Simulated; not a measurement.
# TaN/SiC/TaC: conductance against the thickness of the layer, part 5 of 7

How fast does the current through TaN/SiC/TaC fall with each added layer? The lower electrode is TaN rock salt(111), the upper one TaC rock salt(111); the barrier is SiC wurtzite(0001) (whole bilayers). In the first transport cell, after relaxation, the nearest pair of electrode and barrier is Ta–C at 2.12 Å, along the normal, at the lower face and C–Si at 1.87 Å, along the normal, at the upper one. All share a net of side 3.108 Å, which strains the lower electrode by -0.6 %, the upper one by -1.9 % and the barrier by +0.6 %, against typed lattice constants near PBE's. The first steps treat the bulk electrodes alone.

PBE DFT, plane waves, PAW files (the session's first sound run).

So far, transmission at the Fermi level (a spin, zone mean): step 5 (T(E) of the junction) 0.00578; step 6 (conductance, atomic planes in the barrier 4, gap between the electrodes 7.15 Å) 0.0541; step 7 (conductance on a fine mesh, 38 atoms) 0.00625. Also channels of the lower lead: step 5 1.88; step 7 1.81.

## Step 8: Conductance on a fine mesh, atomic planes in the barrier 12, gap between the electrodes 17.29 Å

Level of this step: PBE DFT, plane waves, PAW files; ballistic transmission by layer matching between semi-infinite leads.

System of this step: TaN/SiC/TaC. The cell holds 42 atoms: 15 Ta, 7 N, 14 C and 6 Si. Its edges and angles: a = 3.108 Å, b = 3.108 Å, c = 67.483 Å, α = 90.0°, β = 90.0°, γ = 120.0°. Regions: left electrode, 15 atoms (8 Ta and 7 N); barrier, 12 atoms (6 C and 6 Si); right electrode, 15 atoms (8 C and 7 Ta). Vacuum lies along c.

Barrier layers are added or taken out in the middle, and the relaxed faces stay.

File input.yaml:

```yaml
crystal:
  lattice:
    - [3.108, 0.0, 0.0]
    - [-1.554, 2.691606955, 0.0]
    - [0.0, 0.0, 67.4829154789]
  atoms:
    - { symbol: Ta, position: [0.33333333, 0.66666667, 0.1037299582] }
    - { symbol: "N", position: [0.66666667, 0.33333333, 0.1227339911] }
    - { symbol: Ta, position: [0.0, 0.0, 0.1417380241] }
    - { symbol: "N", position: [0.33333333, 0.66666667, 0.160742057] }
    - { symbol: Ta, position: [0.66666667, 0.33333333, 0.17974609] }
    - { symbol: "N", position: [0.0, 0.0, 0.1987501229] }
    - { symbol: Ta, position: [0.33333333, 0.66666667, 0.2177541559] }
    - { symbol: "N", position: [0.66666667, 0.33333333, 0.2367581888] }
    - { symbol: Ta, position: [0.0, 0.0, 0.2557622218] }
    - { symbol: "N", position: [0.33333333, 0.66666667, 0.2747662547] }
    - { symbol: Ta, position: [0.66666667, 0.33333333, 0.2937702877] }
    - { symbol: "N", position: [0.0, 0.0, 0.3127743206] }
    - { symbol: Ta, position: [0.33333333, 0.66666667, 0.3317783536] }
    - { symbol: "N", position: [0.66666667, 0.33333333, 0.3507823865] }
    - { symbol: Ta, position: [0.0, 0.0, 0.370794396] }
    - { symbol: C, position: [0.0, 0.0, 0.4022319376] }
    - { symbol: Si, position: [0.33333333, 0.66666667, 0.411078105] }
    - { symbol: C, position: [0.33333333, 0.66666667, 0.4395010133] }
    - { symbol: Si, position: [0.0, 0.0, 0.4487907622] }
    - { symbol: C, position: [0.0, 0.0, 0.4770163101] }
    - { symbol: Si, position: [0.33333333, 0.66666667, 0.4864400715] }
    - { symbol: C, position: [0.33333333, 0.66666667, 0.5146254269] }
    - { symbol: Si, position: [0.0, 0.0, 0.5239151759] }
    - { symbol: C, position: [0.0, 0.0, 0.5521407237] }
    - { symbol: Si, position: [0.33333333, 0.66666667, 0.5615644852] }
    - { symbol: C, position: [0.33333333, 0.66666667, 0.5897498406] }
    - { symbol: Si, position: [0.0, 0.0, 0.5992694628] }
    - { symbol: C, position: [0.0, 0.0, 0.6269342423] }
    - { symbol: Ta, position: [0.33333333, 0.66666667, 0.644109565] }
    - { symbol: C, position: [0.66666667, 0.33333333, 0.6635065248] }
    - { symbol: Ta, position: [0.0, 0.0, 0.6829034845] }
    - { symbol: C, position: [0.33333333, 0.66666667, 0.7023004443] }
    - { symbol: Ta, position: [0.66666667, 0.33333333, 0.721697404] }
    - { symbol: C, position: [0.0, 0.0, 0.7410943638] }
    - { symbol: Ta, position: [0.33333333, 0.66666667, 0.7604913235] }
    - { symbol: C, position: [0.66666667, 0.33333333, 0.7798882833] }
    - { symbol: Ta, position: [0.0, 0.0, 0.7992852431] }
    - { symbol: C, position: [0.33333333, 0.66666667, 0.8186822028] }
    - { symbol: Ta, position: [0.66666667, 0.33333333, 0.8380791626] }
    - { symbol: C, position: [0.0, 0.0, 0.8574761223] }
    - { symbol: Ta, position: [0.33333333, 0.66666667, 0.8768730821] }
    - { symbol: C, position: [0.66666667, 0.33333333, 0.8962700418] }
kpoints:
  mp_grid: { grid: [12, 12, 1] }
scf:
  occupations: { method: fermi_dirac, width: 0.1 }
  max_iter: 150
hamiltonian:
  xc: pbe
output:
  transmission:
    kmesh: [30, 30]
    e_range: [-0.26, 0.27]
    de: 0.0375
    leads: [[6, 8], [34, 36]]
```

Run with:

```
$ dft run input.yaml --threads 4 --pin off --max-ram 12288MiB --backend cpu --events-out ev --progress --plain --runs-dir out
```

Numbers of over 12 decimals in the logs are rounded to 6 here.

The program printed:

```text
[...]
Crystal: 42 atoms, lattice volume = 564.529 Å³
Basis set: ecut = 420 eV, 10977 PW (Γ)
Bands: 197, of which v1, the nominal top of the filled ones, is band 155 counted from 1 (154 counted from 0)
Symmetry: 6 space group operations
[...]
k-points: 19 of 144 (time reversal used)
[...]
filled         : 15.1 meV under the level at which it is neutral
    channels       : 1.220000e0 a spin
[...]
slowest decay  : 0.1525 /Å at (0.3333, 0.3000)
  junction   : crystal 0 to crystal 1, 17.13 to 51.44 Å
    transmission   : 4.495912e-4 a spin
[...]
resistance     : 2.2868e0 Ω µm² beyond half of each lead's own
[key lines of the parts left out:]
SCF converged after 12 iterations
Free energy (F): -159015.664582 eV
Fermi energy:    12.903775 eV
```

It took 3.5 min on 4 threads of Arm Neoverse V2, shared host; peak memory 3.2 GiB; 13 min of CPU time.

G = 4.4e11 S/m² (1/G = 2.29 Ω µm²), 0.070 times the step before of this kind. The largest error estimate is 76 %, from the leads' potential steps. In the worse lead the potential repeats within 75 meV, which the program flags as too much for a lead, so G carries that doubt.

## Step 9: Conductance, atomic planes in the barrier 16, gap between the electrodes 22.35 Å

System of this step: TaN/SiC/TaC. The cell holds 46 atoms: 15 Ta, 7 N, 16 C and 8 Si. Cell: a = 3.108 Å, b = 3.108 Å, c = 72.553 Å, α = 90.0°, β = 90.0°, γ = 120.0°. Regions: left electrode, 15 atoms (8 Ta and 7 N); barrier, 16 atoms (8 C and 8 Si); right electrode, 15 atoms (8 C and 7 Ta). Vacuum lies along c.

Barrier layers are added or taken out in the middle, and the relaxed faces stay.

File input.yaml:

```yaml
crystal:
  lattice:
    - [3.108, 0.0, 0.0]
    - [-1.554, 2.691606955, 0.0]
    - [0.0, 0.0, 72.5525299366]
  atoms:
    - { symbol: Ta, position: [0.33333333, 0.66666667, 0.0964818182] }
    - { symbol: "N", position: [0.66666667, 0.33333333, 0.1141579426] }
    - { symbol: Ta, position: [0.0, 0.0, 0.1318340671] }
    - { symbol: "N", position: [0.33333333, 0.66666667, 0.1495101915] }
    - { symbol: Ta, position: [0.66666667, 0.33333333, 0.167186316] }
    - { symbol: "N", position: [0.0, 0.0, 0.1848624405] }
    - { symbol: Ta, position: [0.33333333, 0.66666667, 0.2025385649] }
    - { symbol: "N", position: [0.66666667, 0.33333333, 0.2202146894] }
    - { symbol: Ta, position: [0.0, 0.0, 0.2378908139] }
    - { symbol: "N", position: [0.33333333, 0.66666667, 0.2555669383] }
    - { symbol: Ta, position: [0.66666667, 0.33333333, 0.2732430628] }
    - { symbol: "N", position: [0.0, 0.0, 0.2909191873] }
    - { symbol: Ta, position: [0.33333333, 0.66666667, 0.3085953117] }
    - { symbol: "N", position: [0.66666667, 0.33333333, 0.3262714362] }
    - { symbol: Ta, position: [0.0, 0.0, 0.3448851047] }
    - { symbol: C, position: [0.0, 0.0, 0.3741259453] }
    - { symbol: Si, position: [0.33333333, 0.66666667, 0.382353986] }
    - { symbol: C, position: [0.33333333, 0.66666667, 0.408790841] }
    - { symbol: Si, position: [0.0, 0.0, 0.4174314679] }
    - { symbol: C, position: [0.0, 0.0, 0.4436847532] }
    - { symbol: Si, position: [0.33333333, 0.66666667, 0.4524500284] }
    - { symbol: C, position: [0.33333333, 0.66666667, 0.4786659296] }
    - { symbol: Si, position: [0.0, 0.0, 0.4873065565] }
    - { symbol: C, position: [0.0, 0.0, 0.5135598418] }
    - { symbol: Si, position: [0.33333333, 0.66666667, 0.522325117] }
    - { symbol: C, position: [0.33333333, 0.66666667, 0.5485410182] }
    - { symbol: Si, position: [0.0, 0.0, 0.5571816451] }
    - { symbol: C, position: [0.0, 0.0, 0.5834349304] }
    - { symbol: Si, position: [0.33333333, 0.66666667, 0.5922002056] }
    - { symbol: C, position: [0.33333333, 0.66666667, 0.6184161068] }
    - { symbol: Si, position: [0.0, 0.0, 0.6272705446] }
    - { symbol: C, position: [0.0, 0.0, 0.6530022451] }
    - { symbol: Ta, position: [0.33333333, 0.66666667, 0.6689774407] }
    - { symbol: C, position: [0.66666667, 0.33333333, 0.6870190362] }
    - { symbol: Ta, position: [0.0, 0.0, 0.7050606316] }
    - { symbol: C, position: [0.33333333, 0.66666667, 0.7231022271] }
    - { symbol: Ta, position: [0.66666667, 0.33333333, 0.7411438226] }
    - { symbol: C, position: [0.0, 0.0, 0.7591854181] }
    - { symbol: Ta, position: [0.33333333, 0.66666667, 0.7772270135] }
    - { symbol: C, position: [0.66666667, 0.33333333, 0.795268609] }
    - { symbol: Ta, position: [0.0, 0.0, 0.8133102045] }
    - { symbol: C, position: [0.33333333, 0.66666667, 0.8313518] }
    - { symbol: Ta, position: [0.66666667, 0.33333333, 0.8493933954] }
    - { symbol: C, position: [0.0, 0.0, 0.8674349909] }
    - { symbol: Ta, position: [0.33333333, 0.66666667, 0.8854765864] }
    - { symbol: C, position: [0.66666667, 0.33333333, 0.9035181818] }
kpoints:
  mp_grid: { grid: [12, 12, 1] }
scf:
  occupations: { method: fermi_dirac, width: 0.1 }
  max_iter: 150
hamiltonian:
  xc: pbe
output:
  transmission:
    kmesh: [30, 30]
    e_range: [-0.26, 0.27]
    de: 0.0375
    leads: [[6, 8], [38, 40]]
```

The program printed:

```text
[...]
Crystal: 46 atoms, lattice volume = 606.939 Å³
Basis set: ecut = 420 eV, 11799 PW (Γ)
Bands: 209, of which v1, the nominal top of the filled ones, is band 163 counted from 1 (162 counted from 0)
Symmetry: 6 space group operations
[...]
k-points: 19 of 144 (time reversal used)
[...]
channels       : 1.806667e0 a spin
[...]
slowest decay  : 0.0297 /Å at (0.3333, 0.3333)
[...]
filled         : 17.5 meV under the level at which it is neutral
    channels       : 1.220000e0 a spin
[...]
slowest decay  : 0.1535 /Å at (0.3333, 0.3000)
  junction   : crystal 0 to crystal 1, 17.13 to 56.27 Å
    transmission   : 2.602005e-5 a spin
[...]
resistance     : 4.0534e1 Ω µm² beyond half of each lead's own
[key lines of the parts left out:]
SCF converged after 17 iterations
Free energy (F): -160789.968721 eV
Fermi energy:    12.672355 eV
```

Elapsed: 4.7 min, on 4 threads; peak memory 3.6 GiB.

One spin. Table of transmission, zone mean by energy, zero at the Fermi level:

```
energy (eV)  transmission, zone mean
     -0.260                   7.3e-5
     -0.223                   3.6e-5
     -0.185                   3.3e-5
     -0.147                   3.3e-5
     -0.110                   3.5e-5
     -0.072                   2.8e-5
     -0.035                   2.8e-5
      0.003                   2.6e-5
      0.040                   2.4e-5
      0.077                   2.2e-5
      0.115                   2.6e-5
      0.152                   2.4e-5
      0.190                   3.0e-5
      0.228                   3.2e-5
      0.265                   3.2e-5
```

G = 2.5e10 S/m² (1/G = 40.5 Ω µm²), 0.056 times the step before of this kind. The largest error estimate is 19 %, from the mesh across the current. In the worse lead the potential repeats within 13 meV, which the program lets pass, though it still puts 17 % of error on the junction's conductance through them.

## Step 10: The series together

Times are for 4 threads of Arm Neoverse V2, shared host. The series side by side:

```
no.  gap between the electrodes (Å)  junction conductance (S/m²)  resistance-area product beyond the leads (Ω um²)     time  memory (GiB)
  1                            7.15                      5.39e13                                           0.01782  2.4 min           2.5
  2                           12.22                      6.25e12                                            0.1593    3 min           2.8
  3                           17.29                      4.37e11                                             2.287  3.5 min           3.2
  4                           22.35                      2.47e10                                             40.53  4.7 min           3.6
```

The runs together. The transmission, zone mean by energy, zero at the Fermi level:

```
energy (eV)    7.15    12.22    17.29   22.35
     -0.260  0.0489  0.00537   4.2e-4  7.3e-5
     -0.223  0.0544  0.00594   3.7e-4  3.6e-5
     -0.185  0.0598  0.00718   3.7e-4  3.3e-5
     -0.147  0.0697  0.00738   3.7e-4  3.3e-5
     -0.110  0.0688  0.00811   4.0e-4  3.5e-5
     -0.072  0.0607  0.00623   3.7e-4  2.8e-5
     -0.035  0.0593  0.00639   4.3e-4  2.8e-5
      0.003  0.0541  0.00625   4.5e-4  2.6e-5
      0.040  0.0574  0.00735   5.3e-4  2.4e-5
      0.077  0.0693  0.00828   5.5e-4  2.2e-5
      0.115  0.0698  0.00854   6.2e-4  2.6e-5
      0.152  0.0734  0.00906   6.7e-4  2.4e-5
      0.190  0.0738   0.0114   9.5e-4  3.0e-5
      0.228  0.0700   0.0135  0.00120  3.2e-5
      0.265  0.0772   0.0122  0.00114  3.2e-5
```

## Step 11: Decay with thickness

This step: Fit of the logarithm of the conductance against the barrier's thickness, from PBE DFT, plane waves, PAW files.

No new run: the logarithm is fitted against the thickness.

This step gave:

- decay constant of the conductance: 0.51 Å⁻¹
- r.m.s. misfit of ln G: 0.18

From the end points alone, β = ln(5.39e+13 / 2.47e+10) / 15.20 Å = 7.69 / 15.20 Å = 0.51 Å⁻¹.

[end of part 5 of 7]

[Logs are printed without paths, hosts, clocks, repeated set-up lines and the standing remarks that a program may print on its own settings, such as how far it seeks lower states.]

[Hosts, paths, dates, database ids (printed as entryN), source tags and the programs' standing remarks are cut or masked in the printed files.]
